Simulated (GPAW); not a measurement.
**Se K ELNES/XANES of zinc-blende (ZnSe)₁₋ₓ(BeSe)ₓ at x = 0.875 from DFT**

Aim: the Se K edge in zinc-blende (ZnSe)₁₋ₓ(BeSe)ₓ at x = 0.875, one member of a composition series.

Method: X-ray absorption from dipole matrix elements to empty bands, plane-wave PAW LDA, in GPAW 26.7.0.

## Step 1: The starting structure

The cell holds 16 atoms: 7 Be, 8 Se and 1 Zn. Cell: a = 7.361 Å, b = 7.361 Å, c = 7.361 Å, α = 60.0°, β = 60.0°, γ = 60.0°. 16-atom zinc-blende cell, 7 of 8 Zn sites taken by Be at random, lattice constants typed for the ends and interpolated (Vegard).

## Step 2: Relaxation

Bond lengths around the absorber set the edge shape, so the atoms are relaxed before any spectrum.

File relax.py:

```python
import numpy as np
from ase import Atoms
from ase.parallel import parprint, paropen
from gpaw import GPAW, PW, FermiDirac, Mixer, MixerDif, setup_paths
from ase.optimize import BFGS

atoms = Atoms('BeSeBeSeBeSeZnSeBeSeBeSeBeSeBeSe',
    cell=[[0, 5.205125, 5.205125],
     [5.205125, 0, 5.205125],
     [5.205125, 5.205125, 0]],
    scaled_positions=[[0.99969, 0.997727, 0.001821],
     [0.124813, 0.128631, 0.124936],
     [0.002202, 0.998684, 0.497041],
     [0.126071, 0.124776, 0.626117],
     [0.99658, 0.499299, 0.00198],
     [0.12395, 0.624833, 0.123531],
     [0.000982, 0.496708, 0.503339],
     [0.122233, 0.62355, 0.625378],
     [0.497988, 0.998923, 0.000113],
     [0.628979, 0.127163, 0.124421],
     [0.499772, 0.000344, 0.4986],
     [0.627334, 0.125331, 0.626416],
     [0.49669, 0.499227, 0.001699],
     [0.625557, 0.625633, 0.127223],
     [0.499629, 0.501449, 0.499578],
     [0.626662, 0.625197, 0.62113]],
    pbc=True)
atoms.calc = GPAW(legacy_gpaw=True, mode=PW(400, force_complex_dtype=True), xc='LDA', setups={},
    kpts={'size': (3, 3, 3), 'gamma': True}, occupations=FermiDirac(0.08),
    charge=0, mixer=Mixer(0.1, 5, 50), maxiter=150,
    convergence={'density': 0.0001, 'eigenstates': 1e-6}, txt='relax.txt')
steps = []
opt = BFGS(atoms, logfile='-')
opt.attach(lambda: steps.append([atoms.get_potential_energy(), float(np.linalg.norm(atoms.get_forces(), axis=1).max())]))
done = opt.run(fmax=0.05, steps=30)
out = dict(done=bool(done), steps=steps, frac=atoms.get_scaled_positions().tolist())
import json
with paropen('out.json', 'w') as f:
    json.dump(out, f)
```

On the command line:

```bash
> OMP_NUM_THREADS=1 mpirun -n 4 gpaw python relax.py
```

Numbers of over 12 decimals in the logs are rounded to 6 here.

What it wrote:

```text
Input parameters:
  convergence: {density: 0.0001,
                eigenstates: 1e-06}
  kpts: {gamma: True,
         size: (3, 3, 3)}
  maxiter: 150
  mixer: {backend: pulay,
          beta: 0.1,
          method: separate,
          nmaxold: 5,
          weight: 50}
  mode: {ecut: 400.0,
         force_complex_dtype: True,
         name: pw}
  occupations: {fixmagmom: False,
                name: fermi-dirac,
[...]
Forces in eV/Ang:
[...]
14 Be   -0.01697    0.00591    0.00127
 15 Se   -0.01678    0.02037    0.01153
Step     Time          Energy          fmax
BFGS:    0 02:10:00      -76.483588        2.266041
BFGS:    1 02:10:16      -76.690811        1.590281
BFGS:    2 02:10:35      -76.942718        0.187895
BFGS:    3 02:10:48      -76.947332        0.080830
BFGS:    4 02:10:58      -76.948142        0.064616
BFGS:    5 02:11:07      -76.949062        0.048955
[key lines of the parts left out:]
Converged after 6 iterations.
Dipole moment: (-34.538656, -32.023317, -31.947346) |e|*Ang
Free energy:    -76.949062
Fermi level: 5.85485
```

Run time: 99 s. Hardware: 4 MPI ranks of AMD EPYC 7R13 (Zen 3), shared host; peak memory 0.3 GiB; 6.6 min of CPU time.

In 5 steps the energy fell by 465 meV (energies extrapolated to zero smearing) and the largest force to 0.049 eV/Å. Atom 8 (Se; the text counts from 1, the script from 0) is among those that moved most, by 0.13 Å.

## Step 3: The field without a hole

A plain self-consistent run shows whether there is a gap, which decides the set-up of the core-hole run.

File scf.py:

```python
import numpy as np
from ase import Atoms
from ase.parallel import parprint, paropen
from gpaw import GPAW, PW, FermiDirac, Mixer, MixerDif, setup_paths
from gpaw.test import gen
setup_paths.insert(0, '.')
gen('Se', name='nch1s', xcname='LDA', corehole=(1, 0, 0), write_xml=True)
from gpaw.mpi import world
world.barrier()

atoms = Atoms('BeSeBeSeBeSeZnSeBeSeBeSeBeSeBeSe',
    cell=[[0, 5.205125, 5.205125],
     [5.205125, 0, 5.205125],
     [5.205125, 5.205125, 0]],
    scaled_positions=[[0.0009327, 0.9988607, 0.0006775],
     [0.1252496, 0.1254906, 0.1248037],
     [0.0013044, 0.9991435, 0.4996376],
     [0.1321858, 0.1051209, 0.6317135],
     [0.9981181, 0.5007386, 0.0003289],
     [0.1300402, 0.6302212, 0.1076853],
     [0.0003728, 0.4978815, 0.5006293],
     [0.1302208, 0.6304724, 0.6315033],
     [0.5000763, 0.0004325, 0.0002359],
     [0.6256946, 0.1256375, 0.1246567],
     [0.5008667, 0.0002677, 0.4996693],
     [0.6258622, 0.1250073, 0.6252791],
     [0.4987696, 0.5008458, 0.999492],
     [0.6232995, 0.6256851, 0.1256837],
     [0.4990409, 0.5003716, 0.5008412],
     [0.6071109, 0.6313096, 0.6304875]],
    pbc=True)
atoms.calc = calc = GPAW(legacy_gpaw=True, mode=PW(400, force_complex_dtype=True), xc='LDA', setups={1: 'nch1s'},
    kpts={'size': (3, 3, 3), 'gamma': True}, occupations=FermiDirac(0.05),
    charge=0, mixer=Mixer(0.1, 5, 50), maxiter=150,
    convergence={'density': 0.0001, 'eigenstates': 1e-6}, txt='scf.txt')
energy = atoms.get_potential_energy() + calc.get_reference_energy()
ef = calc.get_fermi_level()
out = dict(energy=energy, fermi=ef, forces=atoms.get_forces().tolist())
parprint(f'all-electron energy {energy:.4f} eV, Fermi level {ef:.4f} eV')
ev = np.array([[calc.get_eigenvalues(k, s) for k in range(len(calc.get_ibz_k_points()))] for s in range(calc.get_number_of_spins())])
out['homo'], out['lumo'], out['counts'] = ev[ev < ef].max(), ev[ev > ef].min(), sorted(set((ev < ef).sum((0, 2)).tolist()))
out['filled'] = (ev[:, 0] < ef).sum(1).tolist()
import json
with paropen('out.json', 'w') as f:
    json.dump(out, f)
```

On the command line:

```bash
> OMP_NUM_THREADS=1 mpirun -n 4 gpaw python scf.py
```

What it wrote:

```text
Input parameters:
  convergence: {density: 0.0001,
                eigenstates: 1e-06}
  kpts: {gamma: True,
         size: (3, 3, 3)}
  maxiter: 150
  mixer: {backend: pulay,
          beta: 0.1,
          method: separate,
          nmaxold: 5,
          weight: 50}
  mode: {ecut: 400.0,
         force_complex_dtype: True,
         name: pw}
  occupations: {fixmagmom: False,
                name: fermi-dirac,
                width: 0.05}
  setups: {1: nch1s}

Initialize ...

[... PAW data sets ...]

Reference energy: -579677.609945  # eV

Spin-paired calculation

[... convergence settings ...]
Symmetries present (total): 1
  [... symmetry matrices ...]

27 k-points: 3 x 3 x 3 Monkhorst-Pack grid
14 k-points in the irreducible part of the Brillouin zone
       k-points in crystal coordinates                weights
   0:     0.00000000    0.00000000    0.00000000          1/27
   1:     0.00000000    0.00000000    0.33333333          2/27
   2:     0.00000000    0.33333333   -0.33333333          2/27
   3:     0.00000000    0.33333333    0.00000000          2/27
   4:     0.00000000    0.33333333    0.33333333          2/27
   5:     0.33333333   -0.33333333   -0.33333333          2/27
   6:     0.33333333   -0.33333333    0.00000000          2/27
   7:     0.33333333   -0.33333333    0.33333333          2/27
   8:     0.33333333    0.00000000   -0.33333333          2/27
   9:     0.33333333    0.00000000    0.00000000          2/27
          ...
  13:     0.33333333    0.33333333    0.33333333          2/27

Wave functions: Plane wave expansion
  Cutoff energy: 400.000 eV
  Number of coefficients (min, max): 5065, 5118
  Pulay-stress correction: 0.000000 eV/Ang^3 (de/decut=0.000000)
  Using FFTW library
  Wavefunction extrapolation:
    Improved wavefunction reuse through dual PAW basis

Occupation numbers: Fermi-Dirac:
  width: 0.0500  # eV

Eigensolver
   Davidson(niter=2)

Densities:
  Coarse grid: 35*35*35 grid
  Fine grid: 70*70*70 grid
  Total Charge: 0.000000

Density mixing:
  Method: separate
  Backend: pulay
  Linear mixing parameter: 0.1
  old densities: 5
  Width of damping distribution: 1.1
  Damping of long wavelength oscillations: 50

[... Hamiltonian set-up ...]
Number of atoms: 16
Number of atomic orbitals: 69
Number of bands in calculation: 49
Number of valence electrons: 74
Bands to converge: occupied

... initialized

Initializing position-dependent things.

Density initialized from atomic densities
Creating initial wave functions:
  49 bands from LCAO basis set

                 Be
                           Se
                               Be
                   Se  Be
                     Se
                            Be
             Se     Be    Se
                 Se
         Be          Zn
                   Se
           Se

Atomic positions and initial magnetic moments

Positions:
   0 Be     5.202721    0.008381    5.204050    ( 0.0000,  0.0000,  0.0000)
   1 Se     1.302813    1.301559    1.305134    ( 0.0000,  0.0000,  0.0000)
   2 Be     7.801343    2.607466    5.207456    ( 0.0000,  0.0000,  0.0000)
   3 Se     3.835315    3.976191    1.235211    ( 0.0000,  0.0000,  0.0000)
   4 Be     2.608119    5.197041    7.801736    ( 0.0000,  0.0000,  0.0000)
   5 Se     3.840896    1.237391    3.957256    ( 0.0000,  0.0000,  0.0000)
   6 Zn     5.197374    2.607779    2.593476    ( 0.0000,  0.0000,  0.0000)
[...]
13 Se     3.910969    3.898551    6.501121    ( 0.0000,  0.0000,  0.0000)
  14 Be     5.211438    5.204511    5.202067    ( 0.0000,  0.0000,  0.0000)
  15 Se     6.567812    6.441854    6.446134    ( 0.0000,  0.0000,  0.0000)

Unit cell:
           periodic     x           y           z      points  spacing
  1. axis:    yes    0.000000    5.205125    5.205125    35     0.1717
  2. axis:    yes    5.205125    0.000000    5.205125    35     0.1717
  3. axis:    yes    5.205125    5.205125    0.000000    35     0.1717

  Lengths:   7.361158   7.361158   7.361158
  Angles:   60.000000  60.000000  60.000000

Effective grid spacing dv^(1/3) = 0.1874

iter:   1   -78.055914
iter:   2   -77.866057   -1.06  -1.05
iter:   3   -77.112172   -1.49  -1.09
iter:   4   -77.043293   -1.97  -1.36
iter:   5   -76.961849   -2.23  -1.67
iter:   6   -76.951670   -3.55  -2.12
iter:   7   -76.950119c  -3.79  -2.26
iter:   8   -76.950035c  -4.30  -2.77
iter:   9   -76.949128c  -4.26  -2.86
iter:  10   -76.949074c  -5.55  -3.17
iter:  11   -76.949038c  -5.55  -3.40
iter:  12   -76.949037c  -6.52c -3.56
iter:  13   -76.949037c  -6.17c -3.59
iter:  14   -76.949033c  -7.36c -3.69
iter:  15   -76.949031c  -7.53c -3.78
iter:  16   -76.949030c  -7.21c -4.24c

Converged after 16 iterations.

Dipole moment: (-34.540227, -32.026013, -31.948271) |e|*Ang

Energy contributions relative to reference atoms: (reference = -579677.609945)

Kinetic:       +111.278078
Potential:     -100.153668
External:        +0.000000
XC:             -87.343645
Entropy (-ST):   -0.000000
Local:           -0.729795
SIC:             +0.000000
--------------------------
Free energy:    -76.949030
Extrapolated:   -76.949030

Showing only first 2 kpts
 Kpt  Band  Eigenvalues  Occupancy
  0    35      4.62581    2.00000
  0    36      4.62856    2.00000
  0    37      7.07244    0.00000
  0    38      7.07323    0.00000

  1    35      4.32289    2.00000
  1    36      4.32577    2.00000
  1    37      7.85953    0.00000
  1    38      7.91317    0.00000

Fermi level: 5.70769

Gap: 2.444 eV
Transition (v -> c):
  (s=0, k=0, n=36, [0.00, 0.00, 0.00]) -> (s=0, k=0, n=37, [0.00, 0.00, 0.00])
No difference between direct/indirect transitions

Forces in eV/Ang:
  0 Be    0.01022   -0.02028    0.00289
  1 Se   -0.00943    0.00583   -0.01290
  2 Be    0.02480   -0.00900   -0.01114
  3 Se    0.02538   -0.03175    0.02722
  4 Be   -0.01169    0.01244    0.00322
  5 Se    0.01766    0.01929    0.00480
  6 Zn    0.01950   -0.00153    0.00159
[...]
13 Se   -0.01285   -0.00438    0.00713
 14 Be   -0.01765    0.00507   -0.00221
 15 Se   -0.00658    0.03246    0.00888
Scalar-relativistic atomic LDA calculation for Se (Selenium, Z=34)
Core hole in 1s state (1s occupation: 2.0)
600 radial gridpoints.
|------------------------------------------------|
|------------------------------------------------|
[... the atom generator's iteration count ...]

Energy contributions:
-------------------------
Kinetic:    +2473.673807
XC:           -84.568572
Potential:  -4815.191637
-------------------------
Total:      -2426.086403

state      eigenvalue         ekin         rmax
-----------------------------------------------
1s^2.0 :  -458.454063   585.610500        0.029
2s^2.0 :   -58.944272   113.958427        0.165
2p^6.0 :   -51.926385   111.024402        0.132
3s^2.0 :    -7.811225    26.858720        0.503
3p^6.0 :    -5.612216    24.321149        0.500
3d^10.0:    -1.962010    19.216000        0.451
4s^2.0 :    -0.642093     3.714776        1.502
4p^4.0 :    -0.244602     2.288913        1.798
-----------------------------------------------
(units: Bohr and Hartree)

Generating PAW setup
Kinetic energy of the core from tauc = 2487.595922257975
Cutoffs:
rc(s)=1.600
rc(p)=1.900
rc(d)=1.600
rc(vbar)=1.440
rc(comp)=1.600
rc(nct)=1.900

Kinetic energy of the core states: 2457.088603
Charge: 0.0
Core electrons: 28.0
Valence electrons: 6.0
Pseudo-core charge: 1.089569
Shape function alpha=3.906
Pseudo-electron charge 7.390631
state    eigenvalue         norm
--------------------------------
4s(2) :    -0.642093     1.095786
*s    :     0.357907
4p(4) :    -0.244602     1.027373
*p    :     0.755398
*d    :     0.000000
--------------------------------

Diagonalizing with gridspacing h=0.050

state   all-electron     PAW
-------------------------------
4s:      -0.642093    -0.642657
4p:      -0.244602    -0.244988
*d:                    0.040490
*f:                    0.073581
-------------------------------
all-electron energy -579754.5590 eV, Fermi level 5.7077 eV
```

Elapsed: 31 s, on 4 MPI ranks; peak memory 0.29 GiB.

The mesh shows a gap of 2.44 eV. The excited electron is kept all the same, so that all members of the series, with or without a gap, are treated alike.

## Step 4: Cell without a hole, the energy reference

The photon energy needs a difference of total energies, so the cell and mesh of the coming hole run are first run without a hole.

Changes to scf.py since step 3:

```diff
@@ -32,3 +32,3 @@
 atoms.calc = calc = GPAW(legacy_gpaw=True, mode=PW(400, force_complex_dtype=True), xc='LDA', setups={1: 'nch1s'},
-    kpts={'size': (3, 3, 3), 'gamma': True}, occupations=FermiDirac(0.05),
+    kpts={'size': (3, 3, 3), 'gamma': True}, occupations=FermiDirac(0.02),
     charge=0, mixer=Mixer(0.1, 5, 50), maxiter=150,
```

What it wrote:

```text
Input parameters:
  convergence: {density: 0.0001,
                eigenstates: 1e-06}
  kpts: {gamma: True,
         size: (3, 3, 3)}
  maxiter: 150
  mixer: {backend: pulay,
          beta: 0.1,
          method: separate,
          nmaxold: 5,
          weight: 50}
  mode: {ecut: 400.0,
         force_complex_dtype: True,
         name: pw}
  occupations: {fixmagmom: False,
                name: fermi-dirac,
[...]
4s(2) :    -0.642093     1.095786
*s    :     0.357907
4p(4) :    -0.244602     1.027373
*p    :     0.755398
*d    :     0.000000
--------------------------------

Diagonalizing with gridspacing h=0.050

state   all-electron     PAW
-------------------------------
4s:      -0.642093    -0.642657
4p:      -0.244602    -0.244988
*d:                    0.040490
*f:                    0.073581
-------------------------------
all-electron energy -579754.5590 eV, Fermi level 5.6577 eV
[key lines of the parts left out:]
Converged after 16 iterations.
Dipole moment: (-34.540227, -32.026013, -31.948271) |e|*Ang
Free energy:    -76.949030
Fermi level: 5.65772
```

Run time: 31 s. Hardware: 4 MPI ranks; peak memory 0.29 GiB; 2.1 min of CPU time.

Reference energy: -579754.559 eV with the cores included.

(Part 1 of 3 ends here.)

[Banner, clock and machine lines of the logs are left out without a mark of their own.]

[Logs are printed without paths, hosts, clocks, repeated set-up lines and the standing remarks that a program may print on its own settings, such as how far it seeks lower states.]

[Hosts, paths, dates, database ids (printed as entryN), source tags and the programs' standing remarks are cut or masked in the printed files.]

[Lists of maxima count a maximum above −3 eV only where it reaches 4 % of the highest in the window and stands out from its surroundings by 2 % of it (1.5 % where it reaches 55 %); shoulders and weaker maxima are passed over, and of the rest the first, up to two pre-edge ones and the few strongest are named.]
